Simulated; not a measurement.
**AlP (honeycomb monolayer): converging the G0W0 gap**

Aim: see how the G0W0 gap of AlP (honeycomb monolayer) on LDA moves with empty bands and screening cutoff, and what each rung costs.

Program: an electronic-structure code. Level of theory: G0W0 on LDA, plane waves, PAW; PAW set soft_1. Results are calculated unless marked as measured.

### 1. The structure

The cell holds 2 atoms: 1 Al and 1 P. Its edges and angles: a = 3.894 Å, b = 3.894 Å, c = 23.200 Å, α = 90.0°, β = 90.0°, γ = 120.0°. Vacuum lies along c.

The structure was relaxed with LDA. The runs that relaxed it are not among those shown. The Coulomb interaction is cut off across the vacuum.

### 2. 97 empty bands, screening to 27 eV

G0W0 replaces the xc potential by the self-energy, built once from these orbitals. Only a window of levels is corrected, while the sums run over the empty bands that the input names. This step takes PAW set soft_1 files.

File input.yaml:

```yaml
crystal:
  lattice:
    - [3.8935174208, 0.0, 0.0]
    - [-1.9467587104, 3.3718849965, 0.0]
    - [0.0, 0.0, 23.2]
  atoms:
    - { symbol: Al, position: [0.3333333333, 0.6666666667, 0.4996058918] }
    - { symbol: P, position: [0.6666666667, 0.3333333333, 0.5003941082] }
  periodic: [true, true, false]
kpoints:
  mp_grid: { grid: [6, 6, 1] }
hamiltonian:
  xc: lda
  pseudopotentials: { kind: paw, paw: { folder: soft_1 }, xc_functional: pbe }
scf:
  occupations: { method: fixed }
gw:
  n_empty_bands: 97
  ecut_chi: 27.0
  qp_bands: [v2, c2]
  qp_kpoints: band_edges
  screening: { model: contour_deformation }
```

The run is started by

```console
$ dft run input.yaml --threads 4 --pin off --max-ram 17510MiB --backend cpu --events-out ev --progress --plain --runs-dir out
```

Numbers of over 12 decimals in the logs are rounded to 6 here.

Log:

```text
Engine: dft, aarch64-unknown-linux-gnu
Pseudopotentials: kind: paw
Pseudopotential: Al, paw, valence charge 3, recommended cutoff 420 eV (normal), soft_1/Al.paw
Pseudopotential: P, paw, valence charge 5, recommended cutoff 420 eV (normal), soft_1/P.paw
Functional definition: SPW92
  exchange = slater_x
  correlation = pw_c
Crystal: 2 atoms, lattice volume = 304.581 Å³
Basis set: ecut = 420 eV, 6005 PW (Γ)
Bands: 8, of which v1, the nominal top of the filled ones, is band 4 counted from 1 (3 counted from 0)
Symmetry: 6 space group operations
Space group: P3m1 (ITA 156), of the structure as read, at distance tolerance 6.7e-5 Å
k-points: 7 of 36 (time reversal used)
Non-local potential: Al, projectors of the file, l = 0: 2, l = 1: 2, l = 2: 1
Non-local potential: P, projectors of the file, l = 0: 2, l = 1: 2, l = 2: 1
PAW form: soft (Blöchl's): semilocal exchange-correlation on the pseudo side does not see the compensation charge
PAW frozen core: Al, regenerated for the run's functional, and the local potential with it (the file was generated under x = pbe(κ = 0.804, μ = 0.219515), c = pbe(β = 0.066725))
PAW frozen core: P, regenerated for the run's functional, and the local potential with it (the file was generated under x = pbe(κ = 0.804, μ = 0.219515), c = pbe(β = 0.066725))
PAW one-centre angular grid: Al, 110 points (default); XC on 64 Gauss nodes
PAW one-centre angular grid: P, 110 points (default); XC on 64 Gauss nodes
Initial density: superposition of atomic densities (neutral atoms: chi_scale 0, normalization atom)
Initial wavefunctions: pseudopotential atomic-orbital guess
Functional: x = slater, c = lda
SCF iter   1: F=—  HF=-1239.555542 eV  |F-HF|=—  |Δ(HF+E_count)|=         —  Δρ=2.02e-2  dr2=2.26e0  ethr=3.10e-3  ⟨swp⟩=7.7  Hψ=525  notcnv=0  defer=10
preconditioner: auto → none  [insulator: Δε(μ)=2.734 eV  Ē_g=9.662 eV  n_scr=10 (ndim 8)  ℏωp=6.0 eV  f_vac=0.735  ε∞_Penn≈1.4]
SCF iter   2: F=—  HF=-1238.816865 eV  |F-HF|=—  |Δ(HF+E_count)|=   7.39e-1  Δρ=7.76e-3  dr2=1.52e-1  ethr=3.10e-3  ⟨swp⟩=4.3  Hψ=208  notcnv=0  defer=12
SCF iter   3: F=—  HF=-1238.769497 eV  |F-HF|=—  |Δ(HF+E_count)|=   4.74e-2  Δρ=3.21e-3  dr2=2.72e-2  ethr=1.90e-3  ⟨swp⟩=2.9  Hψ=98  notcnv=0  defer=13
SCF iter   4: F=—  HF=-1238.765626 eV  |F-HF|=—  |Δ(HF+E_count)|=   3.87e-3  Δρ=1.50e-3  dr2=1.83e-2  ethr=3.40e-4  ⟨swp⟩=3.7  Hψ=118  notcnv=0  defer=14
SCF iter   5: F=—  HF=-1238.761178 eV  |F-HF|=—  |Δ(HF+E_count)|=   4.45e-3  Δρ=3.69e-4  dr2=3.81e-4  ethr=2.28e-4  ⟨swp⟩=2.7  Hψ=86  notcnv=0  defer=12
SCF iter   6: F=—  HF=-1238.761197 eV  |F-HF|=—  |Δ(HF+E_count)|=   1.98e-5  Δρ=6.51e-5  dr2=1.25e-5  ethr=4.77e-6  ⟨swp⟩=3.4  Hψ=130  notcnv=0  defer=14
SCF iter   7: F=—  HF=-1238.761195 eV  |F-HF|=—  |Δ(HF+E_count)|=   2.65e-6  Δρ=3.02e-5  dr2=2.30e-6  ethr=1.56e-7  ⟨swp⟩=2.6  Hψ=103  notcnv=0  defer=12
SCF iter   8: F=-1238.761194 eV  HF=-1238.761194 eV  |F-HF|=2.29e-8  |Δ(HF+E_count)|=   4.05e-7  Δρ=4.92e-6  dr2=5.74e-8  ethr=1.25e-9  ⟨swp⟩=10.7  Hψ=549  notcnv=0
SCF 1 converged in 8 iterations: F = -1238.761194 eV  dr2 = 5.74e-8
  greatest PAW one-centre occupation: 0.767 electrons in one spin orbital (limit 2), on the P atom at site 1 (counted from 0), in its partial waves of l = 0
NSCF: frozen V_eff on 7 k-points
G₀W₀ screening: q 1/7
[... further progress lines ...]
SCF converged after 8 iterations
Free energy (F): -1238.761194 eV
Harris-Foulkes:  -1238.761194 eV  (|F-HF|=2.29e-8)
Internal energy: -1238.761194 eV  (E = F + TS)
E sigma→0 (E₀):  -1238.761194 eV
Fermi energy:    -5.541726 eV
--- Per-component energies (eV) ---
  E_band       = -78.188758
  E_kinetic    = 90.603842
  E_local      = -2327.595391  (includes V_loc(G=0)·N_el)
  E_nonlocal   = 44.896945
  E_hartree    = 1107.668952
  E_xc         = -108.387637
  E_vxc        = -89.146551  (∫ρ·V_xc dr)
  E_paw        = -974.715666  (= ΣΔE_a)
  E_vpaw       = -12.288967  (= ΣTr[D̂ρ^β])
  E_aug_tail   = -0.000004  (compensation charges beyond the density's cutoff)
  E_ewald      = 928.594696
  E_core_change = 0.173068  (= ΣΔE_core)
  E_smearing   = -0.000000  (= −TS)
  E_closure    = -0.000000  (closes the sum)
  Σ components = -1238.761194   (vs F -1238.761194, Δ=0.00e0)
--- Band table (eV; the first three rows and the last of 7) ---
  k-point 0: bands = ["-16.2316", "-7.5360", "-6.4657", "-6.4657", "-3.1385", "-1.0817", "-0.9972", "-0.9972"]
  k-point 1: bands = ["-15.9783", "-7.9325", "-7.2557", "-6.7901", "-2.4169", "-1.2171 (-1.2171°)", "-0.3093", "-0.2206"]
  k-point 2: bands = ["-15.3289", "-9.9486", "-7.2922", "-6.4961", "-2.9575", "-1.9111", "-0.1776", "1.2444"]
  k-point 6: bands = ["-14.6299", "-10.6679", "-9.1427", "-5.5417", "-2.9438", "-0.2780", "0.4119", "0.7084"]
  ° read free of the cell's end (the report's vacuum.weakly_bound_levels)
--- G₀W₀: contour deformation, 5 samples at zero and on the imaginary axis and 2 off it, 36 q-points, 97 empty bands' worth ---
  eigenvalues of the whole cell's RPA ε∞ on this k-mesh (on a slab, of 1 + 4πα/V) = 1.1205, 2.2809, 2.2809; static W/v taken at q = 0 is 0.637205
  gw.qp_kpoints: band_edges: 6 of 7 stored k-points solved, in 1 pass; an edge of the gap read off the rows below is read off those points alone
    valence top: of the k-points left out ik 4 came nearest to being solved in a further pass, in band 4 (counted from 1, as in the quasiparticle table): it holds the edge there only if its correction is more favourable than any solved in that band by at least 1.035 eV; those differ by 0.284 eV
    conduction bottom: of the k-points left out ik 4 came nearest to being solved in a further pass, in band 6 (counted from 1, as in the quasiparticle table): it holds the edge there only if its correction is more favourable than any solved in that band by at least 1.476 eV; those differ by 0.553 eV
    ik  band        ε_KS         Σx   Σc(E_QP)       V_xc       Z   E_QP_lin       E_QP  E_QP is
     0     3     -6.4657   -16.4103     1.9509   -14.1873  0.7435    -6.7397    -6.7378  root
     0     4     -6.4657   -16.4103     1.9509   -14.1873  0.7435    -6.7397    -6.7378  root
     0     5     -3.1385    -7.0533    -3.1732   -11.4355  0.7668    -1.8847    -1.9295  root
     0     6     -1.0817    -2.5926    -2.1713    -5.4931  0.8181    -0.3388    -0.3524  root
     1     3     -7.2557   -13.3536     2.3077   -10.4264  0.6950    -7.8953    -7.8751  root
     1     4     -6.7901   -16.2770     2.0230   -13.9462  0.7388    -7.1005    -7.0980  root
     1     5     -2.4169    -6.3420    -3.2653   -10.8149  0.7584    -1.1579    -1.2093  root
     1     6     -1.2171    -3.7425    -2.8822    -7.5697  0.7741    -0.2394    -0.2721  root
     2     3     -7.2922   -16.2348     2.1937   -13.6796  0.7306    -7.6575    -7.6537  root
     2     4     -6.4961   -13.3603     1.9018   -10.9028  0.7174    -7.0633    -7.0518  root
     2     5     -2.9575    -6.2452    -3.2636   -10.7700  0.7603    -1.6455    -1.6963  root
     2     6     -1.9111    -5.2653    -3.1689    -9.4928  0.7419    -0.8034    -0.8525  root
     3     3     -7.4983   -16.2494     2.2726   -13.5954  0.7274    -7.8842    -7.8796  root
     3     4     -5.8673   -13.8304     1.7139   -11.6409  0.7299    -6.3497    -6.3429  root
     3     5     -3.2705    -6.2458    -3.1836   -10.6778  0.7631    -1.9750    -2.0221  root
     3     6     -3.0128    -4.7629    -2.8944    -8.6372  0.7600    -2.0038    -2.0329  root
     5     3     -8.3131   -15.6698     2.4340   -12.8010  0.7096    -8.7557    -8.7479  root
     5     4     -5.9214   -13.6590     1.6859   -11.4913  0.7295    -6.4103    -6.4032  root
     5     5     -2.6722    -5.1042    -3.0025    -9.1257  0.7520    -1.6185    -1.6532  root
     5     6     -1.7141    -6.5045    -3.5142   -11.3007  0.7411    -0.3610    -0.4322  root
     6     3     -9.1427   -15.4258     2.7795   -12.1557  0.6854    -9.6461    -9.6332  root
     6     4     -5.5417   -14.1007     1.6167   -12.0597  0.7354    -5.9709    -5.9660  root
     6     5     -2.9438    -4.8687    -3.0612    -8.9288  0.7520    -1.9125    -1.9448  root
     6     6     -0.2780    -2.9276    -3.2094    -7.0202  0.7553     0.6512     0.6051  root
```

Wall time 11 s (4 threads of Arm Neoverse V2, shared host); peak memory 0.81 GiB.

This step gave:

- bands summed: 101
- plane waves in the screening matrix: 109
- q-points in the mesh: 36
- G0W0 gap on the mesh: 3.933 eV
- k of the valence top: 0.3333, 0.3333, 0
- k of the conduction bottom: 0, -0.5, 0
- starting gap on the mesh: 2.271 eV
- Z at the valence top: 0.7354
- Z at the conduction bottom: 0.7600
- least direct G0W0 gap on the computed points: 4.021 eV

The gap on the mesh goes from 2.27 eV to 3.93 eV, a correction of +1.66 eV, though a band edge has moved to another state.

### 3. 274 empty bands, screening to 54 eV

Bands and screening cutoff are moved together, since each hides the error of the other.

input.yaml: that of step 2 with these lines changed.

```diff
@@ -17,4 +17,4 @@
 gw:
-  n_empty_bands: 97
-  ecut_chi: 27.0
+  n_empty_bands: 274
+  ecut_chi: 54.0
   qp_bands: [v2, c2]
```

Log:

```text
[...]
Crystal: 2 atoms, lattice volume = 304.581 Å³
Basis set: ecut = 420 eV, 6005 PW (Γ)
Bands: 8, of which v1, the nominal top of the filled ones, is band 4 counted from 1 (3 counted from 0)
Symmetry: 6 space group operations
[...]
k-points: 7 of 36 (time reversal used)
[...]
SCF iter   1: F=—  HF=-1239.555542 eV  |F-HF|=—  |Δ(HF+E_count)|=         —  Δρ=2.02e-2  dr2=2.26e0  ethr=3.10e-3  ⟨swp⟩=7.7  Hψ=525  notcnv=0  defer=10
[...]
SCF iter   8: F=-1238.761194 eV  HF=-1238.761194 eV  |F-HF|=2.29e-8  |Δ(HF+E_count)|=   4.05e-7  Δρ=4.92e-6  dr2=5.74e-8  ethr=1.25e-9  ⟨swp⟩=10.7  Hψ=549  notcnv=0
SCF 1 converged in 8 iterations: F = -1238.761194 eV  dr2 = 5.74e-8
[...]
NSCF: frozen V_eff on 7 k-points
G₀W₀ screening: q 1/7
[... further progress lines ...]
SCF converged after 8 iterations
Free energy (F): -1238.761194 eV
[...]
Internal energy: -1238.761194 eV  (E = F + TS)
E sigma→0 (E₀):  -1238.761194 eV
Fermi energy:    -5.541726 eV
[...]
--- Band table (eV; the first three rows and the last of 7) ---
[...]
° read free of the cell's end (the report's vacuum.weakly_bound_levels)
[...]
0     3     -6.4657   -16.4103     1.6286   -14.1873  0.7344    -7.0693    -7.0601  root
     0     4     -6.4657   -16.4103     1.6286   -14.1873  0.7344    -7.0693    -7.0601  root
     0     5     -3.1385    -7.0533    -3.3330   -11.4355  0.7582    -2.0572    -2.0893  root
     0     6     -1.0817    -2.5926    -2.2701    -5.4931  0.8154    -0.4415    -0.4513  root
     1     3     -7.2557   -13.3536     2.1319   -10.4264  0.6869    -8.0885    -8.0509  root
     1     4     -6.7901   -16.2770     1.7125   -13.9462  0.7302    -7.4190    -7.4084  root
     1     5     -2.4169    -6.3420    -3.4593   -10.8149  0.7513    -1.3694    -1.4034  root
     1     6     -1.2171    -3.7425    -3.0320    -7.5697  0.7708    -0.4005    -0.4219  root
[...]
6     3     -9.1427   -15.4258     2.5631   -12.1557  0.6797    -9.8767    -9.8497  root
     6     4     -5.5417   -14.1007     1.3438   -12.0597  0.7249    -6.2531    -6.2389  root
     6     5     -2.9438    -4.8687    -3.2544    -8.9288  0.7463    -2.1179    -2.1380  root
     6     6     -0.2780    -2.9276    -3.3520    -7.0202  0.7551     0.4928     0.4625  root
```

Wall time 52 s (4 threads); peak memory 2.1 GiB; 3.4 min of CPU time.

Numbers from this step:

```yaml
bands_summed: 278
plane_waves_in_the_screening_matrix: 285
q_points_in_the_mesh: 36
g0w0_gap_on_the_mesh: 4.012 eV
k_of_the_valence_top: 0.3333, 0.3333, 0
k_of_the_conduction_bottom: 0, -0.5, 0
starting_gap_on_the_mesh: 2.271 eV
z_at_the_valence_top: 0.7249
z_at_the_conduction_bottom: 0.7568
least_direct_g0w0_gap_on_the_computed_points: 4.101 eV
```

Against the run with 6×6×1 mesh, 97 empty bands, screening to 27 eV, PAW set soft_1 files, the gap moves by +0.08 eV.

### 4. 590 empty bands, screening to 90 eV

input.yaml: that of step 3 with these lines changed.

```diff
@@ -16,5 +16,6 @@
   occupations: { method: fixed }
+  convergence: { dr2_threshold: 1.0e-10 }
 gw:
-  n_empty_bands: 274
-  ecut_chi: 54.0
+  n_empty_bands: 590
+  ecut_chi: 90.0
   qp_bands: [v2, c2]
```

Log:

```text
[...]
Crystal: 2 atoms, lattice volume = 304.581 Å³
Basis set: ecut = 420 eV, 6005 PW (Γ)
Bands: 8, of which v1, the nominal top of the filled ones, is band 4 counted from 1 (3 counted from 0)
Symmetry: 6 space group operations
[...]
k-points: 7 of 36 (time reversal used)
[...]
1     6     -1.2172    -3.7427    -3.1169    -7.5700  0.7697    -0.4905    -0.5068  root
[...]
6     3     -9.1429   -15.4258     2.4112   -12.1558  0.6779   -10.0417   -10.0018  root
     6     4     -5.5419   -14.1008     1.1636   -12.0598  0.7212    -6.4430    -6.4193  root
     6     5     -2.9439    -4.8687    -3.3291    -8.9289  0.7456    -2.1965    -2.2128  root
     6     6     -0.2781    -2.9276    -3.4184    -7.0203  0.7558     0.4212     0.3960  root
[key lines of the parts left out:]
SCF converged after 11 iterations
Free energy (F): -1238.761194 eV
Fermi energy:    -5.541864 eV
```

The job ended after 4.1 min (4 threads; peak memory 5.9 GiB; 16 min of CPU time).

This step gave:

- bands summed: 594
- plane waves in the screening matrix: 533
- G0W0 gap on the mesh: 4.078 eV
- k of the valence top: 0.3333, 0.3333, 0
- k of the conduction bottom: 0, -0.5, 0
- starting gap on the mesh: 2.271 eV
- least direct G0W0 gap on the computed points: 4.207 eV

Against the run with 6×6×1 mesh, 274 empty bands, screening to 54 eV, PAW set soft_1 files, the gap moves by +0.07 eV.

### 5. 1084 empty bands, screening to 135 eV

input.yaml: that of step 4 with these lines changed.

```diff
@@ -16,6 +16,5 @@
   occupations: { method: fixed }
-  convergence: { dr2_threshold: 1.0e-10 }
 gw:
-  n_empty_bands: 590
-  ecut_chi: 90.0
+  n_empty_bands: 1084
+  ecut_chi: 135.0
   qp_bands: [v2, c2]
```

Log:

```text
[...]
Crystal: 2 atoms, lattice volume = 304.581 Å³
Basis set: ecut = 420 eV, 6005 PW (Γ)
Bands: 8, of which v1, the nominal top of the filled ones, is band 4 counted from 1 (3 counted from 0)
Symmetry: 6 space group operations
[...]
k-points: 7 of 36 (time reversal used)
[...]
1     6     -1.2171    -3.7425    -3.1633    -7.5697  0.7693    -0.5395    -0.5533  root
[...]
6     3     -9.1427   -15.4258     2.3292   -12.1557  0.6775   -10.1320   -10.0835  root
     6     4     -5.5417   -14.1007     1.0662   -12.0597  0.7202    -6.5466    -6.5165  root
     6     5     -2.9438    -4.8687    -3.3657    -8.9288  0.7454    -2.2348    -2.2493  root
     6     6     -0.2780    -2.9276    -3.4505    -7.0202  0.7568     0.3867     0.3640  root
[key lines of the parts left out:]
SCF converged after 8 iterations
Free energy (F): -1238.761194 eV
Fermi energy:    -5.541726 eV
```

Wall time 17 min (4 threads); peak memory 14 GiB.

Numbers from this step:

- bands summed: 1088
- plane waves in the screening matrix: 1111
- G0W0 gap on the mesh: 4.113 eV
- k of the valence top: 0.3333, 0.3333, 0
- k of the conduction bottom: 0, -0.5, 0
- starting gap on the mesh: 2.271 eV
- least direct G0W0 gap on the computed points: 4.267 eV

Against the run with 6×6×1 mesh, 590 empty bands, screening to 90 eV, PAW set soft_1 files, the gap moves by +0.04 eV.

### 6. Changing the k mesh: 3×3×1 mesh, 274 empty bands, screening to 54 eV, PAW set soft_1 files

Only the mesh changes. It samples the long-range screening, which converges on its own terms. Bands and cutoff differ from the step before, so it is read against an earlier run that matches them.

input.yaml: that of step 5 with these lines changed.

```diff
@@ -10,3 +10,3 @@
 kpoints:
-  mp_grid: { grid: [6, 6, 1] }
+  mp_grid: { grid: [3, 3, 1] }
 hamiltonian:
@@ -17,4 +17,4 @@
 gw:
-  n_empty_bands: 1084
-  ecut_chi: 135.0
+  n_empty_bands: 274
+  ecut_chi: 54.0
   qp_bands: [v2, c2]
```

Log:

```text
[...]
Crystal: 2 atoms, lattice volume = 304.581 Å³
Basis set: ecut = 420 eV, 6005 PW (Γ)
Bands: 8, of which v1, the nominal top of the filled ones, is band 4 counted from 1 (3 counted from 0)
Symmetry: 6 space group operations
[...]
k-points: 3 of 9 (time reversal used)
[...]
1     5     -2.9398    -5.9469    -3.8895   -10.7412  0.7341    -2.0082    -2.0350  root
     1     6     -1.8978    -5.2447    -3.5488    -9.4846  0.7288    -1.1895    -1.2067  root
     2     3     -9.1054   -15.3254     2.6139   -12.1306  0.6763    -9.7037    -9.6863  root
     2     4     -5.5023   -14.1721     1.5857   -12.0379  0.7150    -6.0595    -6.0507  root
     2     5     -2.9405    -4.7480    -3.5093    -8.9125  0.7352    -2.2719    -2.2853  root
     2     6     -0.2735    -2.9105    -3.4937    -6.9976  0.7469     0.3335     0.3199  root
[key lines of the parts left out:]
SCF converged after 8 iterations
Free energy (F): -1238.583674 eV
Fermi energy:    -5.502269 eV
```

Elapsed: 17 s, on 4 threads; peak memory 1.6 GiB; 63 s of CPU time.

This step gave:

```yaml
bands_summed: 278
plane_waves_in_the_screening_matrix: 285
g0w0_gap_on_the_mesh: 3.765 eV
k_of_the_valence_top: 0.3333, 0.3333, 0
k_of_the_conduction_bottom: 0.3333, 0.3333, 0
starting_gap_on_the_mesh: 2.387 eV
least_direct_g0w0_gap_on_the_computed_points: 3.765 eV
```

Against the run with 6×6×1 mesh, 274 empty bands, screening to 54 eV, PAW set soft_1 files, the gap moves by −0.25 eV, while the start moved by +0.12 eV. A band edge is found at another k point on this mesh.

### 7. Convergence and cost

Times are wall times on 4 threads of Arm Neoverse V2, shared host, good to a factor of about two.

```tsv
mesh	files	frequency	bands summed	cutoff (eV)	start (eV)	G0W0 (eV)	time	host memory (GiB)
6×6×1	PAW set soft_1	contour deformation	101	27	2.271	3.933	11 s	0.81
6×6×1	PAW set soft_1	contour deformation	278	54	2.271	4.012	52 s	2.1
6×6×1	PAW set soft_1	contour deformation	594	90	2.271	4.078	4.1 min	5.9
6×6×1	PAW set soft_1	contour deformation	1088	135	2.271	4.113	17 min	14
3×3×1	PAW set soft_1	contour deformation	278	54	2.387	3.765	17 s	1.6
```

How the two edges are built up, in eV (the quasiparticle level is the starting level plus Σx plus Σc less Vxc):

```tsv
run	edge	start	Σx	Σc	Vxc	Z	QP
101 bands	valence top	-5.54	-14.10	1.62	-12.06	0.74	-5.97
101 bands	conduction bottom	-3.01	-4.76	-2.89	-8.64	0.76	-2.03
278 bands	valence top	-5.54	-14.10	1.34	-12.06	0.72	-6.24
278 bands	conduction bottom	-3.27	-6.25	-3.39	-10.68	0.76	-2.23
594 bands	valence top	-5.54	-14.10	1.16	-12.06	0.72	-6.42
594 bands	conduction bottom	-3.27	-6.25	-3.50	-10.68	0.76	-2.34
1088 bands	valence top	-5.54	-14.10	1.07	-12.06	0.72	-6.52
1088 bands	conduction bottom	-3.27	-6.25	-3.56	-10.68	0.76	-2.40
```

 Where G0W0 reorders the edges (101 bands), the two states listed lie further apart at the start than the starting gap.

### 8. Results

```yaml
101_bands_27_ev: 3.933 eV
278_bands_54_ev: 4.012 eV
594_bands_90_ev: 4.078 eV
1088_bands_135_ev: 4.113 eV
estimated_limit_in_bands_and_cutoff: 4.16 eV
mesh_and_start: 6×6×1, LDA
```

What this shows: A line in one over the bands through the two highest rungs gives 4.16 eV, +0.04 eV from the top rung; the pair below gives 4.14 eV, in fair agreement. The rungs stand 0.22 eV (101 bands), 0.14 eV (278 bands), 0.08 eV (594 bands) and 0.04 eV (1088 bands) from it. From 101 to 1088 bands the gap moves by +0.18 eV while the time grows 93-fold. On the 3×3×1 mesh in place of 6×6×1 the gap differs by −0.25 eV, of which +0.12 eV is already in the start. The cheapest rung within 0.1 eV of this estimate is that with 594 bands (4.1 min). The mesh in the plane is coarse for a sheet; gap and any exciton binding can still move on denser ones.

[Paths, hosts, dates, memory and timing lines, banners, echoed tables and standing remarks are left out of the program output.]

[Logs are printed without paths, hosts, clocks, repeated set-up lines and the standing remarks that a program may print on its own settings, such as how far it seeks lower states.]

[Runs of the session that timed out or met a known fault of the program may be left out.]

[Cells called generated may have been cut or substituted from an entry of the Crystallography Open Database or the Materials Project.]

[Hosts, paths, dates, database ids (printed as entryN), source tags and the programs' standing remarks are cut or masked in the printed files.]
